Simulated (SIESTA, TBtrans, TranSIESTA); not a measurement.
# Transport through Ge chain with one bond drawn out by 2.0 Å, part 2 of 3

How does Ge chain with one bond drawn out by 2.0 Å carry current as the voltage rises? The current runs along the third cell vector; the first and last atoms are layers of the leads.

SIESTA 5.4.2, TranSIESTA 5.4.2 and TBtrans 5.4.2; PBE, numerical atomic orbitals (SZP), PseudoDojo norm-conserving files converted to PSML; Green functions with half-infinite leads (the session's first sound run).

So far, transmission at the Fermi level: step 4 (T(E) at 0 V, case first run) 0.121; step 6 (bias 0.2 V) 0.121. Also open channels of the lead: step 4 3.00.

## 7. The open system under bias, bias 0.4 V

This step: PBE, numerical atomic orbitals (SZP), PseudoDojo norm-conserving files converted to PSML; open system by non-equilibrium Green functions (TranSIESTA 5.4.2).

The bias moves on to 0.4 V from the last converged density.

Input file DEV.fdf:

```
SystemLabel DEV
NumberOfAtoms 12
NumberOfSpecies 1
%block ChemicalSpeciesLabel
  1 32 Ge
%endblock ChemicalSpeciesLabel
LatticeConstant 1.0 Ang
%block LatticeVectors
  9.000000 0.000000 0.000000
  0.000000 9.000000 0.000000
  0.000000 0.000000 30.200000
%endblock LatticeVectors
AtomicCoordinatesFormat Ang
%block AtomicCoordinatesAndAtomicSpecies
  4.500000 4.500000 1.175000 1
  4.500000 4.500000 3.525000 1
  4.500000 4.500000 5.875000 1
  4.500000 4.500000 8.225000 1
  4.500000 4.500000 10.575000 1
  4.500000 4.500000 12.925000 1
  4.500000 4.500000 17.275000 1
  4.500000 4.500000 19.625000 1
  4.500000 4.500000 21.975000 1
  4.500000 4.500000 24.325000 1
  4.500000 4.500000 26.675000 1
  4.500000 4.500000 29.025000 1
%endblock AtomicCoordinatesAndAtomicSpecies
XC.Functional GGA
XC.Authors PBE
PAO.BasisSize SZP
PAO.EnergyShift 0.01 Ry
PAO.SplitNorm 0.15
Mesh.Cutoff 250 Ry
ElectronicTemperature 300 K
Spin non-polarized
MaxSCFIterations 120
SCF.MustConverge true
SCF.DM.Tolerance 0.002
SCF.H.Tolerance 0.03 eV
TS.SCF.DM.Tolerance 0.0001
TS.SCF.H.Tolerance 3.675e-04 Ry
SCF.Mixer.Method Pulay
SCF.Mixer.Weight 0.1
SCF.Mixer.History 4
WriteMullikenPop 1
%block kgrid.MonkhorstPack
  1 0 0 0.0
  0 1 0 0.0
  0 0 5 0.0
%endblock kgrid.MonkhorstPack
%block TS.Elecs
  Left
  Right
%endblock TS.Elecs
%block TS.Elec.Left
  HS ELEC.TSHS
  DM-init bulk
  chemical-potential Left
  semi-inf-direction -A3
  electrode-position 1
  bulk true
  Eta 0.0001 eV
  Out-of-core true
  tbt.Out-of-core false
%endblock TS.Elec.Left
%block TS.Elec.Right
  HS ELEC.TSHS
  DM-init bulk
  chemical-potential Right
  semi-inf-direction +A3
  electrode-position end -1
  bulk true
  Eta 0.0001 eV
  Out-of-core true
  tbt.Out-of-core false
%endblock TS.Elec.Right
%block TS.ChemPots
  Left
  Right
%endblock TS.ChemPots
%block TS.ChemPot.Left
  mu V/2
  contour.eq
    begin
      C-Left
      T-Left
    end
%endblock TS.ChemPot.Left
%block TS.Contour.C-Left
  part circle
  from -50.0 eV + V/2 to -10 kT + V/2
  points 25
  method g-legendre
%endblock TS.Contour.C-Left
%block TS.Contour.T-Left
  part tail
  from prev to inf
  points 10
  method g-fermi
%endblock TS.Contour.T-Left
%block TS.ChemPot.Right
  mu -V/2
  contour.eq
    begin
      C-Right
      T-Right
    end
%endblock TS.ChemPot.Right
%block TS.Contour.C-Right
  part circle
  from -50.0 eV - V/2 to -10 kT - V/2
  points 25
  method g-legendre
%endblock TS.Contour.C-Right
%block TS.Contour.T-Right
  part tail
  from prev to inf
  points 10
  method g-fermi
%endblock TS.Contour.T-Right
TS.Elecs.Neglect.Principal true
TS.Contours.Eq.Pole 2.5 eV
%block TS.Contours.nEq
  neq
%endblock TS.Contours.nEq
%block TS.Contour.nEq.neq
  part line
  from -|V|/2 - 5 kT to |V|/2 + 5 kT
  delta 0.02 eV
  method mid-rule
%endblock TS.Contour.nEq.neq
SaveElectrostaticPotential true
DM.UseSaveDM true
SolutionMethod transiesta
TS.Voltage 0.4 eV
TS.SCF.dQ.Converge false
TS.Contours.nEq.Eta 0.005 eV
```

On the command line:

```sh
$ OMP_NUM_THREADS=1 mpirun -n 2 siesta DEV.fdf > main.scf0.4.out
```

Elapsed: 16 s, on 2 MPI ranks of Arm Neoverse V1, shared host; peak memory 0.64 GiB.

Electrostatic, mean over the points within 1.5 Å of the atoms' projections. The potential energy less that at 0 V, bias 0.4 V by z:

```
z (Å)  potential energy less that at 0 V, bias 0.4 V (eV)
    0                                               0.200
    1                                               0.197
    2                                               0.194
    3                                               0.191
    4                                               0.188
    5                                               0.185
    6                                               0.184
    7                                               0.185
    8                                               0.189
    9                                               0.190
   10                                               0.195
   11                                               0.195
   12                                               0.216
   13                                               0.224
   14                                               0.155
   15                                              0.0140
   16                                              -0.131
   17                                              -0.221
   18                                              -0.221
   19                                              -0.199
   20                                              -0.197
   21                                              -0.192
   22                                              -0.191
   23                                              -0.187
   24                                              -0.185
   25                                              -0.186
   26                                              -0.188
   27                                              -0.191
   28                                              -0.194
   29                                              -0.198
   30                                              -0.201
```

The open region is not held to a fixed charge; it ends 0.024 electron under neutrality, which is small.

## 8. Transmission and current under bias, bias 0.4 V

This step: PBE, numerical atomic orbitals (SZP), PseudoDojo norm-conserving files converted to PSML; open system by non-equilibrium Green functions (TBtrans 5.4.2).

Input file TBT.fdf:

```
TS.Voltage 0.4 eV
%block TBT.k
  1 0 0 0.0
  0 1 0 0.0
  0 0 1 0.0
%endblock TBT.k
%block TBT.Contour.line
  from -2.0125 eV to 2.0125 eV
  delta 0.025 eV
  method mid-rule
%endblock TBT.Contour.line
TBT.T.Bulk true
TBT.DOS.Gf true
TBT.T.Eig 3
TBT.Elecs.Eta 0.0001 eV
TBT.DOS.A true
TBT.Current.Orb true
%include DEV.fdf
```

On the command line:

```sh
$ OMP_NUM_THREADS=1 mpirun -n 2 tbtrans TBT.fdf > main.tbt0.4.out
```

Run time: 2.6 s. Hardware: 2 MPI ranks; peak memory 0.19 GiB.

One spin; bias 0.4 V. Table of transmission by energy, zero at the mean Fermi level:

energy (eV), transmission and a bar from the least value:
```
   -2.000      0.038 
   -1.800      0.042 #
   -1.600      0.046 #
   -1.400      0.050 ##
   -1.200      0.054 ###
   -1.000      0.059 ####
   -0.800      0.071 ######
   -0.600      0.085 ########
   -0.400      0.099 ###########
   -0.200      0.111 #############
    0.000      0.120 ###############
    0.200      0.126 ################
    0.400      0.132 #################
    0.600      0.138 ##################
    0.800      0.145 ###################
    1.000      0.152 #####################
    1.200      0.161 ######################
    1.400      0.170 ########################
    1.600      0.180 ##########################
    1.800      0.191 ############################
    2.000      0.203 ##############################
```

The current is 3.71 μA for both spins, so I/V is 0.120 G0. TBtrans prints one spin, half of that. By hand: Landauer's sum over the window from -0.2 to 0.2 eV: T at five even points is 0.111, 0.116, 0.120, 0.123, 0.126, Simpson's rule gives a mean of 0.120, and I ≈ 77.48 µS × 0.120 × 0.4 V = 3.71 μA, with sharp Fermi edges.

## 9. Self-consistent junction under bias, bias 0.6 V

This step: PBE, numerical atomic orbitals (SZP), PseudoDojo norm-conserving files converted to PSML; open system by non-equilibrium Green functions (TranSIESTA 5.4.2).

The bias moves on to 0.6 V from the last converged density.

DEV.fdf: that of step 7 with these lines changed.

```diff
@@ -134,3 +134,3 @@
 SolutionMethod transiesta
-TS.Voltage 0.4 eV
+TS.Voltage 0.6 eV
 TS.SCF.dQ.Converge false
```

On the command line:

```sh
$ OMP_NUM_THREADS=1 mpirun -n 2 siesta DEV.fdf > main.scf0.6.out
```

Elapsed: 17 s, on 2 MPI ranks; peak memory 0.64 GiB.

Electrostatic, mean over the points within 1.5 Å of the atoms' projections. Table of potential energy less that at 0 V, bias 0.6 V by z:

```
z (Å)  potential energy less that at 0 V, bias 0.6 V (eV)
    0                                               0.300
    1                                               0.295
    2                                               0.291
    3                                               0.286
    4                                               0.282
    5                                               0.278
    6                                               0.276
    7                                               0.278
    8                                               0.285
    9                                               0.287
   10                                               0.294
   11                                               0.295
   12                                               0.328
   13                                               0.339
   14                                               0.234
   15                                              0.0229
   16                                              -0.194
   17                                              -0.330
   18                                              -0.330
   19                                              -0.298
   20                                              -0.294
   21                                              -0.288
   22                                              -0.287
   23                                              -0.280
   24                                              -0.278
   25                                              -0.279
   26                                              -0.283
   27                                              -0.287
   28                                              -0.292
   29                                              -0.296
   30                                              -0.301
```

The open region is not held to a fixed charge; it ends 0.024 electron under neutrality, which is small.

## 10. Transmission and current under bias, bias 0.6 V

This step: PBE, numerical atomic orbitals (SZP), PseudoDojo norm-conserving files converted to PSML; open system by non-equilibrium Green functions (TBtrans 5.4.2).

TBT.fdf: that of step 8 with these lines changed.

```diff
@@ -1,2 +1,2 @@
-TS.Voltage 0.4 eV
+TS.Voltage 0.6 eV
 %block TBT.k
```

On the command line:

```sh
$ OMP_NUM_THREADS=1 mpirun -n 2 tbtrans TBT.fdf > main.tbt0.6.out
```

Run time: 2.7 s. Hardware: 2 MPI ranks; peak memory 0.19 GiB.

One spin; bias 0.6 V. The transmission by energy, zero at the mean Fermi level:

energy (eV), transmission and a bar from the least value:
```
   -2.000      0.038 
   -1.900      0.040 
   -1.800      0.042 #
   -1.700      0.044 #
   -1.600      0.046 #
   -1.500      0.048 ##
   -1.400      0.050 ##
   -1.300      0.052 ###
   -1.200      0.054 ###
   -1.100      0.057 ###
   -1.000      0.059 ####
   -0.900      0.061 ####
   -0.800      0.069 #####
   -0.700      0.075 #######
   -0.600      0.082 ########
   -0.500      0.089 #########
   -0.400      0.096 ###########
   -0.300      0.103 ############
   -0.200      0.109 #############
   -0.100      0.114 ##############
    0.000      0.119 ###############
    0.100      0.122 ###############
    0.200      0.126 ################
    0.300      0.129 ################
    0.400      0.132 #################
    0.500      0.135 ##################
    0.600      0.138 ##################
    0.700      0.141 ###################
    0.800      0.145 ###################
    0.900      0.149 ####################
    1.000      0.153 #####################
    1.100      0.157 #####################
    1.200      0.161 ######################
    1.300      0.166 #######################
    1.400      0.170 ########################
    1.500      0.175 #########################
    1.600      0.181 ##########################
    1.700      0.186 ###########################
    1.800      0.192 ############################
    1.900      0.198 #############################
    2.000      0.204 ##############################
```

The current is 5.47 μA for both spins, so I/V is 0.118 G0. TBtrans prints one spin, half of that. By hand: Landauer's sum over the window from -0.3 to 0.3 eV: T at five even points is 0.103, 0.112, 0.119, 0.124, 0.129, Simpson's rule gives a mean of 0.118, and I ≈ 77.48 µS × 0.118 × 0.6 V = 5.47 μA, with sharp Fermi edges.

## 11. Transmission and current under bias, bias 0.8 V

The self-consistent run for this step, of the same form as before, is left out; it ended after 9 cycles with 0.024 electron out of balance.

TBT.fdf: that of step 10 with these lines changed.

```diff
@@ -1,2 +1,2 @@
-TS.Voltage 0.6 eV
+TS.Voltage 0.8 eV
 %block TBT.k
```

On the command line:

```sh
$ OMP_NUM_THREADS=1 mpirun -n 2 tbtrans TBT.fdf > main.tbt0.8.out
```

The job ended after 2.5 s (2 MPI ranks; peak memory 0.19 GiB).

One spin; bias 0.8 V. The transmission by energy, zero at the mean Fermi level:

```
energy (eV)  transmission
     -2.000        0.0382
     -1.900        0.0400
     -1.800        0.0418
     -1.700        0.0437
     -1.600        0.0457
     -1.500        0.0478
     -1.400        0.0499
     -1.300        0.0520
     -1.200        0.0543
     -1.100        0.0566
     -1.000        0.0590
     -0.900        0.0615
     -0.800        0.0640
     -0.700        0.0722
     -0.600        0.0794
     -0.500        0.0862
     -0.400        0.0930
     -0.300        0.0996
     -0.200         0.106
     -0.100         0.111
      0.000         0.116
      0.100         0.121
      0.200         0.125
      0.300         0.128
      0.400         0.132
      0.500         0.135
      0.600         0.138
      0.700         0.142
      0.800         0.145
      0.900         0.149
      1.000         0.153
      1.100         0.157
      1.200         0.162
      1.300         0.166
      1.400         0.171
      1.500         0.176
      1.600         0.181
      1.700         0.187
      1.800         0.192
      1.900         0.198
      2.000         0.204
```

The current is 7.13 μA for both spins, so I/V is 0.115 G0. TBtrans prints one spin, half of that.

## 12. The open system under bias, bias 1 V

This step: PBE, numerical atomic orbitals (SZP), PseudoDojo norm-conserving files converted to PSML; open system by non-equilibrium Green functions (TranSIESTA 5.4.2).

The bias moves on to 1 V from the last converged density.

DEV.fdf: that of step 9 with these lines changed.

```diff
@@ -134,3 +134,3 @@
 SolutionMethod transiesta
-TS.Voltage 0.6 eV
+TS.Voltage 1.0 eV
 TS.SCF.dQ.Converge false
```

On the command line:

```sh
$ OMP_NUM_THREADS=1 mpirun -n 2 siesta DEV.fdf > main.scf1.out
```

The job ended after 17 s (2 MPI ranks; peak memory 0.66 GiB).

Electrostatic, mean over the points within 1.5 Å of the atoms' projections. Table of potential energy less that at 0 V, bias 1 V by z:

```
z (Å)  potential energy less that at 0 V, bias 1 V (eV)
    0                                               0.5
    1                                             0.492
    2                                             0.484
    3                                             0.477
    4                                             0.470
    5                                             0.464
    6                                             0.460
    7                                             0.463
    8                                             0.474
    9                                             0.477
   10                                             0.487
   11                                             0.489
   12                                             0.544
   13                                             0.562
   14                                             0.387
   15                                            0.0359
   16                                            -0.326
   17                                            -0.553
   18                                            -0.554
   19                                            -0.500
   20                                            -0.492
   21                                            -0.483
   22                                            -0.479
   23                                            -0.469
   24                                            -0.464
   25                                            -0.467
   26                                            -0.472
   27                                            -0.479
   28                                            -0.486
   29                                            -0.494
   30                                            -0.502
```

The open region is not held to a fixed charge; it ends 0.024 electron under neutrality, which is small.

## 13. Transmission and current under bias, bias 1 V

This step: PBE, numerical atomic orbitals (SZP), PseudoDojo norm-conserving files converted to PSML; open system by non-equilibrium Green functions (TBtrans 5.4.2).

TBT.fdf: that of step 11 with these lines changed.

```diff
@@ -1,2 +1,2 @@
-TS.Voltage 0.8 eV
+TS.Voltage 1.0 eV
 %block TBT.k
```

On the command line:

```sh
$ OMP_NUM_THREADS=1 mpirun -n 2 tbtrans TBT.fdf > main.tbt1.out
```

Elapsed: 2.5 s, on 2 MPI ranks; peak memory 0.2 GiB.

One spin; bias 1 V. Transmission against energy, zero at the mean Fermi level:

```
energy (eV)  transmission
     -2.000        0.0381
     -1.900        0.0400
     -1.800        0.0418
     -1.700        0.0437
     -1.600        0.0457
     -1.500        0.0478
     -1.400        0.0499
     -1.300        0.0520
     -1.200        0.0543
     -1.100        0.0566
     -1.000        0.0590
     -0.900        0.0615
     -0.800        0.0640
     -0.700        0.0666
     -0.600        0.0755
     -0.500        0.0827
     -0.400        0.0894
     -0.300        0.0959
     -0.200         0.102
     -0.100         0.108
      0.000         0.114
      0.100         0.119
      0.200         0.124
      0.300         0.128
      0.400         0.131
      0.500         0.135
      0.600         0.139
      0.700         0.142
      0.800         0.146
      0.900         0.150
      1.000         0.154
      1.100         0.158
      1.200         0.162
      1.300         0.167
      1.400         0.172
      1.500         0.177
      1.600         0.182
      1.700         0.188
      1.800         0.193
      1.900         0.199
      2.000         0.205
```

The current is 8.68 μA for both spins, so I/V is 0.112 G0. TBtrans prints one spin, half of that.

## 14. The series together

Results by setting:

```
bias (V)  current (A, both spins)
     0.2                  1.87e-6
     0.4                  3.71e-6
     0.6                  5.47e-6
     0.8                  7.13e-6
       1                  8.68e-6
```

The runs together. Transmission against energy, zero at the mean Fermi level:

```
energy (eV)     0.2     0.4     0.6     0.8       1
     -2.000  0.0383  0.0383  0.0382  0.0382  0.0381
     -1.800  0.0418  0.0418  0.0418  0.0418  0.0418
     -1.600  0.0457  0.0457  0.0457  0.0457  0.0457
     -1.400  0.0498  0.0499  0.0499  0.0499  0.0499
     -1.200  0.0543  0.0543  0.0543  0.0543  0.0543
     -1.000  0.0607  0.0590  0.0590  0.0590  0.0590
     -0.800  0.0716  0.0706  0.0685  0.0640  0.0640
     -0.600  0.0860  0.0845  0.0823  0.0794  0.0755
     -0.400   0.101  0.0993  0.0964  0.0930  0.0894
     -0.200   0.113   0.111   0.109   0.106   0.102
      0.000   0.121   0.120   0.119   0.116   0.114
      0.200   0.127   0.126   0.126   0.125   0.124
      0.400   0.132   0.132   0.132   0.132   0.131
      0.600   0.138   0.138   0.138   0.138   0.139
      0.800   0.144   0.145   0.145   0.145   0.146
      1.000   0.152   0.152   0.153   0.153   0.154
      1.200   0.160   0.161   0.161   0.162   0.162
      1.400   0.170   0.170   0.170   0.171   0.172
      1.600   0.180   0.180   0.181   0.181   0.182
      1.800   0.191   0.191   0.192   0.192   0.193
      2.000   0.203   0.203   0.204   0.204   0.205
```

## 15. The I-V curve

This step: PBE, numerical atomic orbitals (SZP), PseudoDojo norm-conserving files converted to PSML; open system by non-equilibrium Green functions (SIESTA post-processed).

The currents of all voltages are gathered, beside the estimate that a fixed zero-bias T(E) would give.

Table of current through one cell, both spins by bias:

```
bias (V)  self-consistent (μA)  from the zero-bias transmission (μA)
   0.000                     0                                     0
   0.200                  1.87                                  1.88
   0.400                  3.71                                  3.74
   0.600                  5.47                                  5.60
   0.800                  7.13                                  7.42
   1.000                  8.68                                  9.21
```

(Continued in part 3 of 3.)

[Logs are printed without paths, hosts, clocks, repeated set-up lines and the standing remarks that a program may print on its own settings, such as how far it seeks lower states.]

[Hosts, paths, dates, database ids (printed as entryN), source tags and the programs' standing remarks are cut or masked in the printed files.]
